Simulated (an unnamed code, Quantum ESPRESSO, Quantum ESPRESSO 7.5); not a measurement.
**1T-SnBr2, 1 layer in an electric field**

How does 1T-SnBr2, 1 layer respond to a gate-like field without added charge?

Program: Quantum ESPRESSO 7.5. Level of theory: plane-wave DFT, PBE, GBRV ultrasoft pseudopotentials (geometry and cross-check by the unnamed code with PAW datasets; geometry under PBE). Results are calculated unless marked as measured.

## Step 1: The starting structure

The cell holds 3 atoms: 2 Br and 1 Sn. Its edges and angles: a = 3.534 Å, b = 3.534 Å, c = 20.027 Å, α = 90.0°, β = 90.0°, γ = 120.0°. It derives from SnBr2. Vacuum lies along c.

This sheet is a model structure: its symmetry is held, and its stability is not tested here.

## Step 2: Geometry from the unnamed code

A relaxation in the unnamed code fixes the structure of this slab for the runs on it.

input.yaml

```yaml
crystal:
  lattice:
    - [3.534353, 0.0, 0.0]
    - [-1.7671765, 3.0608394839, 0.0]
    - [0.0, 0.0, 20.026718712]
  atoms:
    - { symbol: Br, position: [0.6666666667, 0.3333333333, 0.4244329849] }
    - { symbol: Sn, position: [0.0, 0.0, 0.5] }
    - { symbol: Br, position: [0.3333333333, 0.6666666667, 0.5755670151] }
kpoints:
  mp_grid: { grid: [12, 12, 1] }
hamiltonian:
  xc: pbe
scf:
  occupations: { method: fermi_dirac, width: 0.05 }
  convergence: { dr2_threshold: 1.0e-08 }
efield:
  axis: 3
  dipole_correction: true
  ramp_position: 0.97
  ramp_width: 0.04
relax:
  f_tol: 0.01
  cell: { fix: [c, alpha, beta] }
output:
  write_potential: true
  write_density: true
  volumetric_format: npy
```

On the command line:

```console
> dft run input.yaml --threads 4 --pin off --max-ram 8192MiB --backend cpu --events-out ev --progress --plain --runs-dir out
```

Numbers of over 12 decimals in the logs are rounded to 6 here.

The program printed:

```text
Warning: relax.cell: scf.convergence.dr2_threshold = 1e-8 eV is looser than the 3e-10 eV advised for a relaxation that steers and ends on the stress (1e-10 eV for each atom of the cell: 3). What an SCF threshold leaves in a stress goes as its square root, and in the free energy as the threshold itself, and one threshold admits the most on a small cell: [figures from the program's tests cut] Set scf.convergence.dr2_threshold to 3e-10 eV or tighter. The threshold is an SCF's pass mark: one that does not reach it within its budget of iterations ends unconverged, or closes short of it on a stop that the run arms, and scf.convergence.dr2_threshold's page says what that costs each kind of run
Engine: dft, aarch64-unknown-linux-gnu
Pseudopotentials: kind: paw
Pseudopotential: Br, paw, valence charge 7, recommended cutoff 420 eV (normal), Br.paw
Pseudopotential: Sn, paw, valence charge 14, recommended cutoff 420 eV (normal), Sn.paw
Functional definition: PBE
  parameter kappa = 0.804
  parameter beta = 0.066725
  exchange = pbe_x(kappa = kappa, mu = beta*pi^2/3)
  correlation = pbe_c(beta = beta)
Crystal: 3 atoms, lattice volume = 216.651 Å³
Basis set: ecut = 420 eV, 4177 PW (Γ), exchange–correlation on 48×48×270 points (8 copies of the dense FFT grid, shifted against one another)
Bands: 18, of which v1, the nominal top of the filled ones, is band 14 counted from 1 (13 counted from 0)
Symmetry: 6 space group operations
k-points: 19 of 144 (time reversal used)
Non-local potential: Br, projectors of the file, l = 0: 2, l = 1: 2, l = 2: 2
Non-local potential: Sn, projectors of the file, l = 0: 2, l = 1: 2, l = 2: 2, l = 3: 2
PAW form: soft (Blöchl's): semilocal exchange-correlation on the pseudo side does not see the compensation charge
PAW one-centre angular grid: Br, 110 points (default); XC on 64 Gauss nodes
PAW one-centre angular grid: Sn, 590 points (default); XC on 64 Gauss nodes
Initial density: superposition of atomic densities (neutral atoms: chi_scale 0, normalization atom), corrected by the library's trained network
Initial wavefunctions: pseudopotential atomic-orbital guess
Functional: x = pbe(κ = 0.804, μ = 0.219515), c = pbe(β = 0.066725)
SCF iter   1: F=—  HF=-11588.638713 eV  |F-HF|=—  |Δ(HF+E_count)|=         —  Δρ=2.68e-3  dr2=4.43e-2  ethr=1.77e-3  p=-0.000 e·Å  D=-6.34e-5 V/Å  ΔV_dip=0.00 eV  dr2_dipole=4.13e-9  V_vac-E_F(+/−)=2.75/2.75 eV  ⟨swp⟩=10.4  Hψ=2602  notcnv=0
efield: sawtooth ramp at fractional position 0.9700 (set: `efield.ramp_position`, or a place that a band, a saddle search or an elastic batch's reference lends), width 0.0400; the density the first Hamiltonian is built on has a dipole p = -0.000 e·Å; the dipole correction subtracts the counter field D = -6.34e-5 V/Å, which shifts the + side's vacuum level by +0.00 eV against the − side's; the planar-averaged density in the ramp window peaks in size at 4.4e-6 e/Å³
preconditioner: auto → none  [insulator: Δε(μ)=0.914 eV  Ē_g=16.649 eV  σ=0.050 eV  W_gap=1.00  n_scr=12 (ndim 8)  ℏωp=13.3 eV  f_vac=0.665  D(μ)=0.00/eV (n_scr^D=0)  ε∞_Penn≈1.6]
SCF iter   2: F=—  HF=-11588.635738 eV  |F-HF|=—  |Δ(HF+E_count)|=   2.97e-3  Δρ=1.87e-3  dr2=2.22e-2  ethr=1.58e-4  p=-0.000 e·Å  D=-2.18e-5 V/Å  ΔV_dip=0.00 eV  dr2_dipole=6.58e-9  V_vac-E_F(+/−)=3.19/3.19 eV  ⟨swp⟩=3.5  Hψ=935  notcnv=0
SCF iter   3: F=—  HF=-11588.630870 eV  |F-HF|=—  |Δ(HF+E_count)|=   4.87e-3  Δρ=1.02e-3  dr2=1.40e-3  ethr=7.92e-5  p=0.000 e·Å  D=6.40e-6 V/Å  ΔV_dip=-0.00 eV  dr2_dipole=1.49e-8  V_vac-E_F(+/−)=3.03/3.03 eV  ⟨swp⟩=2.4  Hψ=532  notcnv=0
SCF iter   4: F=—  HF=-11588.631318 eV  |F-HF|=—  |Δ(HF+E_count)|=   4.48e-4  Δρ=2.68e-4  dr2=8.71e-5  ethr=5.01e-6  p=-0.000 e·Å  D=-1.08e-4 V/Å  ΔV_dip=0.00 eV  dr2_dipole=6.17e-7  V_vac-E_F(+/−)=3.09/3.09 eV  ⟨swp⟩=2.4  Hψ=519  notcnv=0
SCF iter   5: F=—  HF=-11588.631402 eV  |F-HF|=—  |Δ(HF+E_count)|=   8.42e-5  Δρ=6.03e-5  dr2=7.35e-5  ethr=3.11e-7  p=0.001 e·Å  D=5.83e-4 V/Å  ΔV_dip=-0.01 eV  dr2_dipole=1.98e-5  V_vac-E_F(+/−)=3.10/3.11 eV  ⟨swp⟩=2.8  Hψ=634  notcnv=0
SCF iter   6: F=—  HF=-11588.631395 eV  |F-HF|=—  |Δ(HF+E_count)|=   7.39e-6  Δρ=3.24e-5  dr2=3.85e-6  ethr=2.62e-7  p=-0.000 e·Å  D=-1.04e-4 V/Å  ΔV_dip=0.00 eV  dr2_dipole=5.23e-7  V_vac-E_F(+/−)=3.11/3.11 eV  ⟨swp⟩=1.7  Hψ=372  notcnv=0
SCF iter   7: F=—  HF=-11588.631427 eV  |F-HF|=—  |Δ(HF+E_count)|=   3.21e-5  Δρ=1.04e-5  dr2=5.51e-7  ethr=1.38e-8  p=-0.000 e·Å  D=-1.84e-5 V/Å  ΔV_dip=0.00 eV  dr2_dipole=2.92e-8  V_vac-E_F(+/−)=3.11/3.11 eV  ⟨swp⟩=2.8  Hψ=628  notcnv=0
SCF iter   8: F=—  HF=-11588.631427 eV  |F-HF|=—  |Δ(HF+E_count)|=   5.87e-8  Δρ=3.21e-6  dr2=4.65e-8  ethr=1.97e-9  p=-0.000 e·Å  D=-1.40e-6 V/Å  ΔV_dip=0.00 eV  dr2_dipole=4.79e-10  V_vac-E_F(+/−)=3.11/3.11 eV  ⟨swp⟩=2.7  Hψ=598  notcnv=0
SCF iter   9: F=-11588.631427 eV  HF=-11588.631427 eV  |F-HF|=2.13e-10  |Δ(HF+E_count)|=   5.30e-9  Δρ=5.18e-7  dr2=5.55e-10  ethr=3.57e-11  p=0.000 e·Å  D=4.74e-7 V/Å  ΔV_dip=-0.00 eV  dr2_dipole=6.95e-13  V_vac-E_F(+/−)=3.11/3.11 eV  ⟨swp⟩=10.4  Hψ=2651  notcnv=0
SCF 1 converged in 9 iterations: F = -11588.631427 eV  dr2 = 5.55e-10
  greatest PAW one-centre occupation: 0.994 electrons in one spin orbital (limit 2), on the Sn atom at site 1 (counted from 0), in its partial waves of l = 2
relax step   1: F+E_penalty+E_count = -11588.63142659 eV  Δ(F+E_penalty+E_count) = +0.000e0 eV  max|allowed force component| = 5.676e0 eV/Å  Δτ_max = 0.0000 Å  P = +14.127 GPa  Ω = 216.651 Å³  fix = [c, alpha, beta]  reactions: c +12.704 GPa  (9 SCF iters, accepted)
Crystal: 3 atoms, lattice volume = 225.672 Å³
Basis set: ecut = 420 eV, 4363 PW (Γ), exchange–correlation on 48×48×270 points (8 copies of the dense FFT grid, shifted against one another)
Initial density: handed on by an earlier stage of this run
Initial wavefunctions: those handed on with the density
iter 1 solved again at ethr=4.90e-4 eV; its pass at ethr=3.10e-3 eV (dr2=1.37e-1 eV) is discarded
SCF iter   1: F=—  HF=-11590.981356 eV  |F-HF|=—  |Δ(HF+E_count)|=         —  Δρ=4.16e-3  dr2=1.36e-1  ethr=4.90e-4  p=0.000 e·Å  D=5.84e-7 V/Å  ΔV_dip=-0.00 eV  dr2_dipole=5.24e-12  V_vac-E_F(+/−)=3.47/3.47 eV  ⟨swp⟩=1.5  Hψ=2543  notcnv=0
[...]
relax step   6: F+E_penalty+E_count = -11592.84212523 eV  Δ(F+E_penalty+E_count) = -3.326e-2 eV  max|allowed force component| = 4.115e-2 eV/Å  Δτ_max = 0.0592 Å  P = -0.084 GPa  Ω = 314.291 Å³  energy of the carried Pulay correction = -9.833e-3 eV  fix = [c, alpha, beta]  reactions: c -0.117 GPa  (8 SCF iters, accepted)
relax step   7: F+E_penalty+E_count = -11592.84254865 eV  Δ(F+E_penalty+E_count) = -4.234e-4 eV  max|allowed force component| = 1.848e-2 eV/Å  Δτ_max = 0.0031 Å  P = -0.036 GPa  Ω = 313.589 Å³  energy of the carried Pulay correction = -9.775e-3 eV  fix = [c, alpha, beta]  reactions: c -0.075 GPa  (6 SCF iters, accepted)
relax step   8: F+E_penalty+E_count = -11592.84262763 eV  Δ(F+E_penalty+E_count) = -7.898e-5 eV  max|allowed force component| = 7.435e-4 eV/Å  Δτ_max = 0.0050 Å  P = -0.014 GPa  Ω = 313.718 Å³  energy of the carried Pulay correction = -9.786e-3 eV  fix = [c, alpha, beta]  reactions: c -0.043 GPa  (6 SCF iters, accepted)
relax step   9: F+E_penalty+E_count = -11592.89266185 eV  Δ(F+E_penalty+E_count) = -5.003e-2 eV  max|allowed force component| = 2.814e-3 eV/Å  Δτ_max = 0.0000 Å  P = +0.232 GPa  Ω = 313.718 Å³  fix = [c, alpha, beta]  reactions: c -0.005 GPa  stress off target by 3.50e-1 GPa on what of the cell is left free  SCF on the basis re-selected at this cell (its energy is not comparable with the rows above)  (6 SCF iters)
relax step  10: F+E_penalty+E_count = -11592.91112972 eV  Δ(F+E_penalty+E_count) = -1.847e-2 eV  max|allowed force component| = 9.628e-3 eV/Å  Δτ_max = 0.0475 Å  P = +0.074 GPa  Ω = 326.390 Å³  energy of the carried Pulay correction = -4.311e-4 eV  fix = [c, alpha, beta]  reactions: c -0.015 GPa  (8 SCF iters, accepted)
relax step  11: F+E_penalty+E_count = -11592.91416303 eV  Δ(F+E_penalty+E_count) = -3.033e-3 eV  max|allowed force component| = 2.522e-3 eV/Å  Δτ_max = 0.0318 Å  P = +0.003 GPa  Ω = 334.078 Å³  energy of the carried Pulay correction = -6.982e-4 eV  fix = [c, alpha, beta]  reactions: c -0.003 GPa  (8 SCF iters, accepted)
iter 1 solved again at ethr=6.28e-7 eV; its pass at ethr=3.10e-3 eV (dr2=1.76e-4 eV) is discarded
SCF iter   1: F=—  HF=-11592.914706 eV  |F-HF|=—  |Δ(HF+E_count)|=         —  Δρ=2.50e-5  dr2=3.52e-7  ethr=6.28e-7  p=0.000 e·Å  D=1.17e-6 V/Å  ΔV_dip=-0.00 eV  dr2_dipole=9.31e-13  V_vac-E_F(+/−)=5.36/5.36 eV  ⟨swp⟩=3.1  Hψ=3089  notcnv=0
efield: sawtooth ramp at fractional position 0.9700 (set: `efield.ramp_position`, or a place that a band, a saddle search or an elastic batch's reference lends), width 0.0400; the density the first Hamiltonian is built on has a dipole p = 0.000 e·Å; the dipole correction subtracts the counter field D = 1.17e-6 V/Å, which shifts the + side's vacuum level by -0.00 eV against the − side's; the planar-averaged density in the ramp window peaks in size at 4.3e-9 e/Å³
eigensolver tolerance schedule: the retry pair's looser diagonalisation over-reported the residual by 498.50 of it (diagonalisation noise at 0.11 of the residual, at the tolerance the schedule requests for it); recorded, not acted on — ethr = c·dr2/N_el stays at c = 1.0e-1
preconditioner: auto → Resta (q_TF=auto, 1.805 Å⁻¹)  ε∞=1.8  [insulator: Δε(μ)=2.176 eV  Ē_g=9.391 eV  σ=0.050 eV  W_gap=1.00  n_scr=40 (ndim 8)  ℏωp=8.6 eV  f_vac=0.664  D(μ)=0.00/eV (n_scr^D=0)  ε∞_Penn≈1.8  vacuum switching on, ρ_ref=6.4e-3 e/Å³]
SCF iter   2: F=—  HF=-11592.914788 eV  |F-HF|=—  |Δ(HF+E_count)|=   8.22e-5  Δρ=1.22e-5  dr2=8.80e-8  ethr=1.26e-9  p=0.000 e·Å  D=8.79e-7 V/Å  ΔV_dip=-0.00 eV  dr2_dipole=1.20e-13  V_vac-E_F(+/−)=5.36/5.36 eV  ⟨swp⟩=3.2  Hψ=761  notcnv=0
SCF iter   3: F=-11592.914789 eV  HF=-11592.914789 eV  |F-HF|=3.49e-8  |Δ(HF+E_count)|=   2.78e-7  Δρ=3.85e-6  dr2=7.59e-9  ethr=3.57e-11  p=0.000 e·Å  D=1.05e-6 V/Å  ΔV_dip=-0.00 eV  dr2_dipole=1.17e-12  V_vac-E_F(+/−)=5.36/5.36 eV  ⟨swp⟩=10.2  Hψ=2851  notcnv=0
SCF 12 converged in 3 iterations: F = -11592.914789 eV  dr2 = 7.59e-9
relax step  12: F+E_penalty+E_count = -11592.91478860 eV  Δ(F+E_penalty+E_count) = -6.256e-4 eV  max|allowed force component| = 2.678e-3 eV/Å  Δτ_max = 0.0000 Å  P = +0.001 GPa  Ω = 334.078 Å³  fix = [c, alpha, beta]  reactions: c -0.004 GPa  stress off target by 3.86e-3 GPa on what of the cell is left free  SCF on the basis re-selected at this cell (its energy is not comparable with the rows above)  (3 SCF iters)
basis re-selected at this cell: Δ(F+E_penalty+E_count) = -6.256e-4 eV, ΔP = -0.001 GPa vs the last step (what re-selecting the basis moved, of the pressure what is left beyond the Pulay correction that the steps carried, after the strain that the cell walked since its last selection, with what the two solves' SCF thresholds leave and, on support functions, any second-order correction that the steps lacked; it is no m [...]
WARN: The output density's exchange-correlation potential varies sharply where the density is thin. Do not read a vacuum level from v_tot or v_xc, or from such a field of the output density. On a cell that repeats whose density bears no net charge and no dipole along the vacuum's axis use v_es (v_loc + v_h of the components); under efield.dipole_correction with no amplitude use v_es + v_field, which holds any externa [...]
SCF converged after 3 iterations
Free energy (F): -11592.914789 eV
Harris-Foulkes:  -11592.914789 eV  (|F-HF|=3.49e-8)
Internal energy: -11592.914789 eV  (E = F + TS)
E sigma→0 (E₀):  -11592.914789 eV
Fermi energy:    -2.318297 eV
Dipole field:    D = -0.000000 V/Å  (p = -0.000000 e·Å, saw-weighted, corrected)
Work function:   Φ+ = 5.3562 eV   Φ− = 5.3562 eV
Levels:          The Fermi level and band energies are counted from a zero that moves with the ramp; work functions are not
--- Per-component energies (eV) ---
  E_band       = -391.625763
  E_kinetic    = 448.839539
  E_local      = -10141.673325  (includes V_loc(G=0)·N_el)
  E_nonlocal   = 107.083212
  E_hartree    = 4932.683357
  E_xc         = -911.161100
  E_vxc        = -301.889705  (∫ρ·V_xc dr)
  E_paw        = -8624.075472  (= ΣΔE_a)
  E_vpaw       = -369.349699  (= ΣTr[D̂ρ^β])
  E_aug_tail   = -0.000001  (compensation charges beyond the density's cutoff)
  E_efield     = 0.000000  (sawtooth field / dipole correction)
  E_vefield    = 0.000000  (∫n·V_field dr)
  E_ewald      = 2595.389002
  E_smearing   = -0.000000  (= −TS)
  E_closure    = -0.000000  (closes the sum)
  Σ components = -11592.914789   (vs F -11592.914789, Δ=0.00e0)
--- Forces (eV/Å), atoms counted from 1 ---
  atom   1  Br     0.00000000     0.00000000     0.00267796
  atom   2  Sn     0.00000000     0.00000000    -0.00002468
  atom   3  Br    -0.00000000    -0.00000000    -0.00265335
  max |Σ_I F_I| component: 6.80e-8 eV/Å
--- Stress (GPa, compression-positive) ---
        0.003858       0.000000      -0.000000
        0.000000       0.003858      -0.000000
       -0.000000      -0.000000      -0.004303
  P = ⅓ Tr σ = 0.0011 GPa (0.011 kbar)
--- Band table (eV; the first three rows and the last of 19) ---
  k-point 0: bands = [... 10 lower, -4.9548, -4.9147, -4.9147, -4.0094, -1.2995, 0.1660, 0.1660, 2.4578]
  k-point 1: bands = [... 10 lower, -5.0046, -4.9491, -4.8663, -3.8621, -1.1055, 0.0783, 0.2284, 2.5827]
  k-point 2: bands = [... 10 lower, -5.2476, -4.9331, -4.8370, -3.6612, -0.7317, 0.0490, 0.3860, 2.8135]
  k-point 18: bands = [... 10 lower, -6.0991, -4.9674, -4.9674, -3.4753, 0.5317, 0.5317, 1.0134, 4.1711]
--- Relaxed structure (10 steps of the walk, 10 accepted, 2 SCFs on fresh bases) ---
  F+E_penalty+E_count = -11592.91478860 eV   max|allowed force component| = 2.678e-3 eV/Å   (the final SCF, on the basis selected at the relaxed cell)
  cell:  # Å, volume = 334.0779 Å³
    - [4.388880, 0, 0]
    - [-2.194440, 3.800881, 0]
    - [0, 0, 20.026718712]
  atoms:
    - { symbol: Br, position: [0.666667, 0.333333, 0.416970] }
    - { symbol: Sn, position: [0, 0, 0.500000] }
    - { symbol: Br, position: [0.333333, 0.666667, 0.583030] }
```

Run time: 27 s. Hardware: 4 threads of Arm Neoverse V1, shared host; peak memory 0.59 GiB; 1.7 min of CPU time.

Step by step:

```csv
step,energy less that of the first step (eV),largest force component (eV/Å),pressure (GPa),volume (Å³)
1,0.0000,5.6759,14.13,216.65
2,-2.3203,3.0246,7.99,225.67
3,-3.6451,0.8937,3.07,247.61
4,-4.0162,0.2857,1.38,270.82
5,-4.1774,0.0260,0.43,294.95
6,-4.2107,0.0411,-0.08,314.29
7,-4.2111,0.0185,-0.04,313.59
8,-4.2112,0.0007,-0.01,313.72
9*,-4.2612,0.0028,0.23,313.72
10,-4.2797,0.0096,0.07,326.39
11,-4.2827,0.0025,0.00,334.08
12*,-4.2834,0.0027,0.00,334.08
```

Relaxation steps marked * repeat the geometry before them on a plane-wave basis chosen anew for their cell, so energy and pressure can jump there.

Forces are held to the 6 operations that the run works with; a distortion that breaks them can't arise in this run.

```csv
cell as run,before,after,change
a (Å),3.534,4.389,+24.2 %
b (Å),3.534,4.389,+24.2 %
```

The atoms that moved most (Å, along periodic axes as changes of fractional coordinates times the final cell, across vacuum about the mean position):

```csv
atom,dx,dy,dz,length
Br1,0.000,0.000,-0.149,0.149
Br3,0.000,0.000,0.149,0.149
```

Final coordinates:

```xyz
3
Lattice="4.3889 0.0000 0.0000 -2.1944 3.8009 0.0000 0.0000 0.0000 20.0267" Properties=species:S:1:pos:R:3
Br    2.1944    1.2670    8.3505
Sn    0.0000    0.0000   10.0134
Br    0.0000    2.5339   11.6762
```

Read from the output:

- free energy: -11592.9148 eV
- Fermi energy: -2.318 eV
- gap by band count: 2.176 eV
- symmetry operations: 6
- dipole along the normal: -1.37e-7 e·Å
- vacuum level at the upper face over a Fermi level inside the gap: 5.356 eV
- vacuum level at the lower face over a Fermi level inside the gap: 5.356 eV

[end of part 1 of 5]

[Logs are printed without paths, hosts, clocks, repeated set-up lines and the standing remarks that a program may print on its own settings, such as how far it seeks lower states.]

[Hosts, paths, dates, database ids (printed as entryN), source tags and the programs' standing remarks are cut or masked in the printed files.]

[Maps of the electrostatic potential energy from the unnamed code leave out the sawtooth potential of an applied field or a dipole correction, so their vacuum need not be flat; planar profiles and work functions include it.]
